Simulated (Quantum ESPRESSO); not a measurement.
# Energy and gap at +3 % biaxial strain: 1T-BiSI, 1 layer

How the rows were computed: Quantum ESPRESSO 7.5 driven by ASE, PBE, GBRV ultrasoft, ESM (bc1); atomic heights clamped; cell area 15.239 Å² at zero strain.

```tsv
strain (%)	energy (meV a cell)	gap on the mesh (eV)
−3	62.96	2.097
−1.5	14.31	2.033
0	0.00	1.965
+1.5	16.11	1.896
```

To predict: What are energy and gap at +3 %, and how stiff is the sheet?

**Worked estimate.** About zero, E'' = (14.31 + 16.11 − 2 × 0.00)/1.5² = 13.52 meV per %² and E' = (16.11 − 14.31)/3 = 0.60 meV per %. With E = A K ε², where K = (C11 + C22)/2 + C12 (C11 + C12 for a hexagonal sheet), K = 13.52 × 10/(2 × 15.239) × 16.02 = 71 N/m. The parabola gives E(+3 %) = 0.00 + 3 × (0.60) + 4.5 × 13.52 = 62.6 meV. Continuing the last slope, the gap is 2 × 1.896 − 1.965 = 1.827 eV.

**Check.** E = 59.3 meV and the gap 1.825 eV. The parabola misses by +3.4 meV, too high, since bonds soften under tension. The gap's line misses by +0.002 eV.

**Limits.** Clamped heights stiffen sheets with several planes. Semilocal gap, no spin-orbit coupling.

Run time: 6.1 min on 2 MPI ranks of Arm Neoverse V1, shared host (Quantum ESPRESSO, whole script of 5 runs, PBE, BiSI, k-mesh 12×12×1, cutoff 40 Ry).

[Logs are printed without paths, hosts, clocks, repeated set-up lines and the standing remarks that a program may print on its own settings, such as how far it seeks lower states.]
